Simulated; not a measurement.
# (CdS)2(CdSe)2 [0001] superlattice, started as wurtzite: from the cell to its phonons

Aim: the vibrations of (CdS)2(CdSe)2 [0001] superlattice, started as wurtzite, their spectra, and whether the structure is stable.

Main program and level: unnamed code; DFT PBEsol, scalar-relativistic, plane waves, PAW.

The structure was built from a prototype and need not be the compound's stable phase.

## Step 1: Starting point

It takes space group P3m1 (No. 156, trigonal). Conventional cell: a = 4.220 Å, b = 4.220 Å, c = 13.730 Å, α = 90.00°, β = 90.00°, γ = 120.00°. Nearest to Cd lie 1 S at 2.57 Å and 3 Se at 2.58 Å. Cd has 4 S at 2.57 to 2.58 Å nearest. Nearest to Cd lie 1 Se at 2.57 Å and 3 S at 2.58 Å. Cd has 4 Se at 2.57 to 2.58 Å nearest. Nearest to S lie 4 Cd at 2.57 to 2.58 Å. Nearest to S lie 4 Cd at 2.57 to 2.58 Å. Farther neighbours and most contacts between anions are not listed.

## Step 2: Rough relaxation

The start is far from rest, so a relaxation with loose tolerances brings it close first.

File input.yaml:

```yaml
crystal:
  lattice:
    - [4.22, 0.0, 0.0]
    - [-2.11, 3.65463, 0.0]
    - [0.0, 0.0, 13.73]
  atoms:
    - { symbol: Cd, position: [0.333333, 0.666667, 0.0] }
    - { symbol: Cd, position: [0.666667, 0.333333, 0.25] }
    - { symbol: Cd, position: [0.333333, 0.666667, 0.5] }
    - { symbol: Cd, position: [0.666667, 0.333333, 0.75] }
    - { symbol: S, position: [0.333333, 0.666667, 0.1875] }
    - { symbol: S, position: [0.666667, 0.333333, 0.4375] }
    - { symbol: Se, position: [0.333333, 0.666667, 0.6875] }
    - { symbol: Se, position: [0.666667, 0.333333, 0.9375] }
kpoints:
  mp_grid: { grid: [6, 6, 2] }
hamiltonian:
  xc: pbesol
scf:
  occupations: { method: gaussian, width: 0.1 }
output:
  forces: true
  stress: true
  eigenvalues: true
relax:
  adjacent_minimum: "off"
  f_tol: 0.05
  max_steps: 80
  cell: { stress_tol: 0.5 }
```

Launch:

```
> dft run input.yaml --threads 8 --pin off --max-ram 14336MiB --backend cpu --events-out ev --progress --plain --runs-dir out
```

Numbers of over 12 decimals in the logs are rounded to 6 here.

Output:

```text
[...]
atoms:
    - { symbol: Cd, position: [0.333333, 0.666667, 0.010411] }
    - { symbol: Cd, position: [0.666667, 0.333333, 0.249579] }
    - { symbol: Cd, position: [0.333333, 0.666667, 0.489059] }
    - { symbol: Cd, position: [0.666667, 0.333333, 0.749893] }
    - { symbol: S, position: [0.333333, 0.666667, 0.194333] }
    - { symbol: S, position: [0.666667, 0.333333, 0.433793] }
    - { symbol: Se, position: [0.333333, 0.666667, 0.681240] }
    - { symbol: Se, position: [0.666667, 0.333333, 0.941693] }
[key lines of the parts left out:]
SCF converged after 4 iterations
Free energy (F): -45359.203787 eV
Fermi energy:    7.599051 eV
P = ⅓ Tr σ = -0.0590 GPa (-0.590 kbar)
```

Elapsed: 11 s, on 8 threads of Intel Xeon Platinum 8259CL at 2.50GHz (Skylake/Cascade Lake), shared host; peak memory 1.1 GiB.

The steps of the relaxation:

```
step  energy less that of the first step (eV)  largest force component (eV/Å)  pressure (GPa)  volume (Å³)
   1                                   0.0000                          0.6065            0.02       211.75
   2                                  -0.0785                          0.1531           -0.22       211.81
   3                                  -0.0914                          0.0160           -0.06       211.24
  4*                                  -0.0914                          0.0161           -0.06       211.24
```

Relaxation steps marked * repeat the geometry before them on a plane-wave basis chosen anew for their cell, so energy and pressure can jump there.

The run keeps the 6 symmetry operations that it works with, so distortions that break them were not tested.

```
conventional cell, symmetrised  before   after  change
                         a (Å)   4.220   4.215  -0.1 %
                         b (Å)   4.220   4.215  -0.1 %
                         c (Å)  13.730  13.730  -0.0 %
              volume (Å³/atom)   26.47   26.40  -0.2 %
```

The atoms that moved most (Å, as changes of fractional coordinates times the final cell):

```
atom     dx     dy      dz  length
 Cd3  0.000  0.000  -0.150   0.150
 Cd1  0.000  0.000   0.143   0.143
  S5  0.000  0.000   0.094   0.094
 Se7  0.000  0.000  -0.086   0.086
 Se8  0.000  0.000   0.058   0.058
  S6  0.000  0.000  -0.051   0.051
 Cd2  0.000  0.000  -0.006   0.006
```

This step gave:

| Quantity | Value |
| --- | --- |
| pressure | -0.05902 GPa |
| volume per atom | 26.40 Å³ |
| gap on the k-mesh | 0.6341 eV |
| direct gap on mesh | 0.6341 eV |

In this step the volume went from 26.47 to 26.40 Å³/atom.

## Step 3: Relaxation

Harmonic phonons are second derivatives at a point where the forces vanish, and they are wanted at zero stress, so atoms and cell are relaxed first.

File input.yaml:

```yaml
crystal:
  lattice:
    - [4.2148874592, 0.0, 0.0]
    - [-2.1074437296, 3.6501996138, 0.0]
    - [0.0, 0.0, 13.7299480477]
  atoms:
    - { symbol: Cd, position: [0.3333333333, 0.6666666667, 0.0104110842] }
    - { symbol: Cd, position: [0.6666666667, 0.3333333333, 0.2495786594] }
    - { symbol: Cd, position: [0.3333333333, 0.6666666667, 0.489058629] }
    - { symbol: Cd, position: [0.6666666667, 0.3333333333, 0.7498926337] }
    - { symbol: S, position: [0.3333333333, 0.6666666667, 0.1943327081] }
    - { symbol: S, position: [0.6666666667, 0.3333333333, 0.4337930956] }
    - { symbol: Se, position: [0.3333333333, 0.6666666667, 0.6812400814] }
    - { symbol: Se, position: [0.6666666667, 0.3333333333, 0.9416931086] }
kpoints:
  mp_grid: { grid: [6, 6, 2] }
hamiltonian:
  xc: pbesol
scf:
  occupations: { method: gaussian, width: 0.02 }
output:
  forces: true
  stress: true
  eigenvalues: true
  write_density: true
  write_potential: true
  elf: true
  volumetric_format: npy
relax:
  adjacent_minimum: "off"
  f_tol: 0.005
  max_steps: 80
  cell: { stress_tol: 0.05 }
```

Output:

```text
[...]
Crystal: 8 atoms, lattice volume = 211.238 Å³
Basis set: ecut = 420 eV, 4107 PW (Γ), exchange–correlation on 60×60×192 points (8 copies of the dense FFT grid, shifted against one another)
Bands: 75, of which v1, the nominal top of the filled ones, is band 62 counted from 1 (61 counted from 0)
Symmetry: 6 space group operations
[...]
k-points: 14 of 72 (time reversal used)
[...]
SCF iter   1: F=—  HF=-45359.220950 eV  |F-HF|=—  |Δ(HF+E_count)|=         —  Δρ=4.67e-3  dr2=6.08e-2  ethr=1.77e-3  ⟨swp⟩=6.2  Hψ=3792  notcnv=0  defer=4
[...]
SCF iter   8: F=-45359.203787 eV  HF=-45359.203787 eV  |F-HF|=5.76e-8  |Δ(HF+E_count)|=   5.78e-7  Δρ=3.00e-6  dr2=2.80e-8  ethr=8.06e-11  ⟨swp⟩=13.0  Hψ=7400  notcnv=0
SCF 1 converged in 8 iterations: F = -45359.203787 eV  dr2 = 2.80e-8
[...]
relax step   1: F+E_penalty+E_count = -45359.20378679 eV  Δ(F+E_penalty+E_count) = +0.000e0 eV  max|allowed force component| = 1.607e-2 eV/Å  Δτ_max = 0.0000 Å  P = -0.059 GPa  Ω = 211.238 Å³  (8 SCF iters, dr2 threshold 1.00e-7 eV, accepted)
Crystal: 8 atoms, lattice volume = 210.957 Å³
[...]
SCF iter   5: F=-45359.203928 eV  HF=-45359.203928 eV  |F-HF|=1.80e-9  |Δ(HF+E_count)|=   7.48e-9  Δρ=2.12e-6  dr2=1.22e-8  ethr=1.30e-11  ⟨swp⟩=5.9  Hψ=6063  notcnv=0
SCF 2 converged in 5 iterations: F = -45359.203928 eV  dr2 = 1.22e-8
relax step   2: F+E_penalty+E_count = -45359.20392787 eV  Δ(F+E_penalty+E_count) = -1.411e-4 eV  max|allowed force component| = 8.526e-3 eV/Å  Δτ_max = 0.0034 Å  P = +0.014 GPa  Ω = 210.957 Å³  energy of the carried Pulay correction = +4.206e-5 eV  (5 SCF iters, dr2 threshold 1.61e-8 eV, accepted)
Crystal: 8 atoms, lattice volume = 210.998 Å³
[...]
SCF iter   5: F=-45359.203936 eV  HF=-45359.203936 eV  |F-HF|=1.42e-9  |Δ(HF+E_count)|=   2.54e-9  Δρ=1.05e-6  dr2=3.40e-9  ethr=3.66e-12  ⟨swp⟩=7.8  Hψ=5439  notcnv=0
SCF 3 converged in 5 iterations: F = -45359.203936 eV  dr2 = 3.40e-9
relax step   3: F+E_penalty+E_count = -45359.20393634 eV  Δ(F+E_penalty+E_count) = -8.470e-6 eV  max|allowed force component| = 7.349e-4 eV/Å  Δτ_max = 0.0017 Å  P = +0.002 GPa  Ω = 210.998 Å³  energy of the carried Pulay correction = +3.587e-5 eV  (5 SCF iters, dr2 threshold 4.54e-9 eV, accepted)
[...]
SCF iter   1: F=—  HF=-45359.204153 eV  |F-HF|=—  |Δ(HF+E_count)|=         —  Δρ=8.22e-6  dr2=8.32e-9  ethr=1.16e-7  ⟨swp⟩=3.0  Hψ=6624  notcnv=0
eigensolver tolerance schedule: the retry pair's looser diagonalisation over-reported the residual by 17225.62 of it (diagonalisation noise at 1.80 of the residual, at the tolerance the schedule requests for it); recorded, not acted on — ethr = c·dr2/N_el stays at c = 1.0e-1
[...]
SCF iter   2: F=—  HF=-45359.203902 eV  |F-HF|=—  |Δ(HF+E_count)|=   2.51e-4  Δρ=4.13e-6  dr2=2.61e-9  ethr=6.71e-12  ⟨swp⟩=2.9  Hψ=2318  notcnv=0
[...]
SCF iter   5: F=-45359.203902 eV  HF=-45359.203902 eV  |F-HF|=5.82e-11  |Δ(HF+E_count)|=  6.26e-10  Δρ=6.85e-8  dr2=9.50e-12  ethr=1.00e-12  ⟨swp⟩=5.1  Hψ=4243  notcnv=0
SCF 4 converged in 5 iterations: F = -45359.203902 eV  dr2 = 9.50e-12
relax step   4: F+E_penalty+E_count = -45359.20390201 eV  Δ(F+E_penalty+E_count) = +3.433e-5 eV  max|allowed force component| = 7.359e-4 eV/Å  Δτ_max = 0.0000 Å  P = +0.002 GPa  Ω = 210.998 Å³  stress off target by 2.28e-3 GPa  SCF on the basis re-selected at this cell (its energy is not comparable with the rows above)  (5 SCF iters)
[...]
SCF converged after 5 iterations
Free energy (F): -45359.203902 eV
[...]
Internal energy: -45359.203902 eV  (E = F + TS)
E sigma→0 (E₀):  -45359.203902 eV
Fermi energy:    7.612449 eV
[...]
--- Forces (eV/Å), atoms counted from 1 ---
  atom   1  Cd    -0.00000000     0.00000000    -0.00003288
  atom   2  Cd     0.00000000    -0.00000000     0.00039764
  atom   3  Cd     0.00000000     0.00000000     0.00066079
  atom   4  Cd     0.00000000    -0.00000000    -0.00002320
  atom   5  S      0.00000000     0.00000000    -0.00037378
  atom   6  S      0.00000000    -0.00000000    -0.00073585
  atom   7  Se     0.00000000     0.00000000     0.00063216
  atom   8  Se     0.00000000    -0.00000000    -0.00052421
  max |Σ_I F_I| component: 6.82e-7 eV/Å
--- Stress (GPa, compression-positive) ---
        0.002131       0.000000      -0.000000
        0.000000       0.002131      -0.000000
       -0.000000      -0.000000       0.002284
  P = ⅓ Tr σ = 0.0022 GPa (0.022 kbar)
--- Band table (eV; the first three rows and the last of 14) ---
  k-point 0: bands = [... 58 lower, 6.9090, 7.0524, 7.2971, 7.2971, 7.9274, 9.3788, 9.6702, 9.8032, ... 9 higher]
  k-point 1: bands = [... 58 lower, 6.9705, 6.9705, 7.2716, 7.2716, 8.8868, 8.9510, 9.4756, 9.7979, ... 9 higher]
  k-point 2: bands = [... 58 lower, 6.3391, 6.6183, 6.8610, 7.0778, 9.1739, 10.2141, 10.4661, 10.6827, ... 9 higher]
  k-point 13: bands = [... 58 lower, 5.4674, 5.5242, 5.6952, 5.7536, 11.4374, 11.4477, 11.7056, 11.7303, ... 9 higher]
--- Relaxed structure (3 steps of the walk, 3 accepted, 1 SCFs on fresh bases) ---
[...]
cell:  # Å, volume = 210.9981 Å³
    - [4.211619, 0.0, -1.9405669679225629e-19]
    - [-2.105810, 3.647369, 0]
    - [-6.321374867164124e-19, 0, 13.735664]
  atoms:
    - { symbol: Cd, position: [0.333333, 0.666667, 0.010465] }
    - { symbol: Cd, position: [0.666667, 0.333333, 0.249590] }
    - { symbol: Cd, position: [0.333333, 0.666667, 0.489102] }
    - { symbol: Cd, position: [0.666667, 0.333333, 0.750005] }
    - { symbol: S, position: [0.333333, 0.666667, 0.194202] }
    - { symbol: S, position: [0.666667, 0.333333, 0.433851] }
    - { symbol: Se, position: [0.333333, 0.666667, 0.681264] }
    - { symbol: Se, position: [0.666667, 0.333333, 0.941522] }
```

The job ended after 11 s (8 threads; peak memory 1.1 GiB; 76 s of CPU time).

Little changed from the start: no atom moved by 0.005 Å and no cell edge by 0.1 %.

This step gave:

* pressure: 0.002182 GPa
* gap on the k-mesh: 0.6303 eV
* volume per atom: 26.37 Å³
* direct gap on mesh: 0.6303 eV

ELF in the ac plane at fractional y = 0.333, with atoms of Cd and S and Se within 0.2 Å of it. It is the smooth field of the valence electrons, not physical close to the nuclei.

Ten even steps from '_' (0.02) to '@' (0.84), each cell a mean:
```
--......::**%%@@##++**%%@@##
++::....==##@@%%++::==##@@%%
--..____::**%%@@@@%%@@@@%%**
..________::--====++++====::
..________....::--====--::..
::------::..::++##@@%%++--..
==**##**++::::==**####++::::
**##%%##**==::::::----::..--
++******++--::............--
::------::..________________
__........____..::::::..____
..........::==##%%%%%%##++::
::......::++%%@@%%**%%@@@@**
--......--##@@@@==__--%%@@%%
--..____::++%%@@@@%%@@@@@@##
__________::--++++++++++==::
__________....::--==----::..
::--==--::..::++##@@%%++--..
==**##**++::::==**####++::..
++######**--..::::----::..::
--==++++==::..____....__....
..........__________________
..............::--==----::..
::..::....--**%%%%%%%%%%**==
```
Columns run along a (4.2 Å), rows up along c (13.7 Å). Atoms in or near the plane, at fractional coordinates: Cd at (0.67, 0.25), Cd at (0.67, 0.75), S at (0.67, 0.43), Se at (0.67, 0.94).

Valence density in the ac plane at fractional y = 0.333, with atoms of Cd and S and Se within 0.2 Å of it. It is the smooth field of the valence electrons, not physical close to the nuclei.

Values in e/Å³, 24 rows by 14 columns, each cell a mean:
```
 0  0  0  0  0  0  1  2  6 12  8  2  1  0
 0  0  0  0  0  0  1  2 12 27 17  4  1  0
 0  0  0  0  0  0  0  1  1  2  2  1  0  0
 0  0  0  0  0  0  0  0  0  0  0  0  0  0
 0  0  0  0  0  0  0  1  2  3  3  1  0  0
 0  0  0  0  0  0  1  4 12 19 15  6  1  0
 0  0  0  0  0  0  1  3  8 13 10  4  1  0
 0  0  0  0  0  0  0  0  1  1  1  0  0  0
 0  0  0  0  0  0  0  0  0  0  0  0  0  0
 0  0  0  0  0  0  0  0  0  0  0  0  0  0
 0  0  0  0  0  0  0  0  0  0  0  0  0  0
 0  0  0  0  0  0  0  0  0  0  0  0  0  0
 0  0  0  0  0  0  0  1  1  1  1  1  1  0
 0  0  0  0  0  0  1  1  1  0  1  1  1  0
 0  0  0  0  0  0  0  1  1  1  1  1  0  0
 0  0  0  0  0  0  0  0  0  0  0  0  0  0
 0  0  0  0  0  0  0  1  2  3  2  1  0  0
 0  0  0  0  0  0  1  4 12 19 15  6  1  0
 0  0  0  0  0  0  1  3  8 13 10  4  1  0
 0  0  0  0  0  0  0  0  1  1  1  0  0  0
 0  0  0  0  0  0  0  0  0  0  0  0  0  0
 0  0  0  0  0  0  0  0  0  0  0  0  0  0
 0  0  0  0  0  0  0  0  0  0  0  0  0  0
 0  0  0  0  0  0  0  0  0  1  1  0  0  0
```
Columns run along a (4.2 Å), rows up along c (13.7 Å). Atoms in or near the plane, at fractional coordinates: Cd at (0.67, 0.25), Cd at (0.67, 0.75), S at (0.67, 0.43), Se at (0.67, 0.94).

Electrostatic potential energy in the ac plane at fractional y = 0.333, with atoms of Cd and S and Se within 0.2 Å of it. With pseudopotentials it is smooth inside the atoms' cores, unlike the true potential.

Values in eV, 24 rows by 14 columns, each cell a mean:
```
  9   8   8   8   9   8   1 -10  -8  -4  -6 -11  -3   6
 10  11  11  11  10   8  -2 -11  -3   1  -1  -9  -7   6
 11  12  12  12  12  10   7  -3  -8  -8  -8  -5   4   9
 12  12  12  12  12  11  10   8   5   4   4   7   9  11
 11  12  12  12  11   9   5  -3  -9 -12 -10  -5   3   8
  9  11  11  11  10   6  -3 -15 -21 -23 -22 -17  -7   4
  9   9   9   9   9   7  -1 -13 -18 -21 -20 -15  -5   5
  9   9   8   8   9   9   8   3  -2  -5  -3   1   7   9
 11  10  10  10  11  11  11  11  10  10  10  11  11  11
 12  11  11  11  11  12  12  12  12  12  12  12  12  12
 11  10  10  10  10  11  12  12  12  12  12  12  12  11
  9   8   7   7   8  10  10   9   6   5   6   8  10  10
  8   7   6   7   8   8   5  -8 -18 -21 -20 -12   3   8
 10  10   9   9  10   8   1 -20 -24 -21 -23 -23  -4   7
 11  11  11  11  11  10   7  -4 -15 -18 -16  -8   5  10
 12  12  12  12  12  11  10   8   6   4   5   7   9  11
 11  11  12  12  11   9   5  -3  -9 -12 -11  -5   3   8
  9  11  11  11  10   6  -3 -15 -21 -23 -22 -17  -8   4
  9  10  10  10   9   7  -1 -13 -18 -21 -20 -15  -5   5
 10  10   9   9  10   9   8   2  -2  -5  -4   1   6   9
 11  11  11  11  11  11  11  10  10   9   9  10  11  11
 11  11  11  11  11  11  12  12  12  12  12  12  12  12
 10   9   8   8   9  10  11  11  11  11  11  11  11  11
  8   7   6   6   8   9   9   5   0  -2  -1   4   8   9
```
Columns run along a (4.2 Å; values clipped at the 3rd and 97th percentile), rows up along c (13.7 Å). Atoms in or near the plane, at fractional coordinates: Cd at (0.67, 0.25), Cd at (0.67, 0.75), S at (0.67, 0.43), Se at (0.67, 0.94).

In this step the volume went from 26.40 to 26.37 Å³/atom.

## Step 4: Relaxing to small forces for the phonons

Phonons need a cell at rest on their own settings, so the relaxation is repeated with tight tolerances on forces and stress, using the mesh and the filling of the phonon run that follows.

File input.yaml:

```yaml
crystal:
  lattice:
    - [4.2116191384, 0.0, 0.0]
    - [-2.1058095692, 3.6473691649, 0.0]
    - [0.0, 0.0, 13.7356636005]
  atoms:
    - { symbol: Cd, position: [0.3333333333, 0.6666666667, 0.0104645338] }
    - { symbol: Cd, position: [0.6666666667, 0.3333333333, 0.2495902594] }
    - { symbol: Cd, position: [0.3333333333, 0.6666666667, 0.4891015044] }
    - { symbol: Cd, position: [0.6666666667, 0.3333333333, 0.7500053] }
    - { symbol: S, position: [0.3333333333, 0.6666666667, 0.1942019443] }
    - { symbol: S, position: [0.6666666667, 0.3333333333, 0.4338505024] }
    - { symbol: Se, position: [0.3333333333, 0.6666666667, 0.6812640418] }
    - { symbol: Se, position: [0.6666666667, 0.3333333333, 0.9415219139] }
kpoints:
  mp_grid: { grid: [6, 6, 2] }
hamiltonian:
  xc: pbesol
scf:
  occupations: { method: fixed }
output:
  forces: true
  stress: true
  eigenvalues: true
relax:
  adjacent_minimum: "off"
  f_tol: 0.001
  max_steps: 60
  cell: { stress_tol: 0.01 }
```

Output:

```text
[...]
Crystal: 8 atoms, lattice volume = 210.998 Å³
Basis set: ecut = 420 eV, 4107 PW (Γ), exchange–correlation on 60×60×192 points (8 copies of the dense FFT grid, shifted against one another)
Bands: 75, of which v1, the nominal top of the filled ones, is band 62 counted from 1 (61 counted from 0)
Symmetry: 6 space group operations
[...]
k-points: 14 of 72 (time reversal used)
[...]
atoms:
    - { symbol: Cd, position: [0.333333, 0.666667, 0.010465] }
    - { symbol: Cd, position: [0.666667, 0.333333, 0.249590] }
    - { symbol: Cd, position: [0.333333, 0.666667, 0.489102] }
    - { symbol: Cd, position: [0.666667, 0.333333, 0.750005] }
    - { symbol: S, position: [0.333333, 0.666667, 0.194202] }
    - { symbol: S, position: [0.666667, 0.333333, 0.433851] }
    - { symbol: Se, position: [0.333333, 0.666667, 0.681264] }
    - { symbol: Se, position: [0.666667, 0.333333, 0.941522] }
[key lines of the parts left out:]
SCF converged after 7 iterations
Free energy (F): -45359.203902 eV
Fermi energy:    7.297072 eV
P = ⅓ Tr σ = 0.0022 GPa (0.022 kbar)
```

Wall time 6.5 s (8 threads); peak memory 1 GiB.

Little changed from the start: no atom moved by 0.005 Å and no cell edge by 0.1 %.

The largest force component left is 0.74 meV/Å and the pressure is 0.002 GPa, within the tolerances set. The cell now holds 26.37 Å³/atom.

(Part 1 of 2 ends here.)

[Logs are printed without paths, hosts, clocks, repeated set-up lines and the standing remarks that a program may print on its own settings, such as how far it seeks lower states.]

[Hosts, paths, dates, database ids (printed as entryN), source tags and the programs' standing remarks are cut or masked in the printed files.]
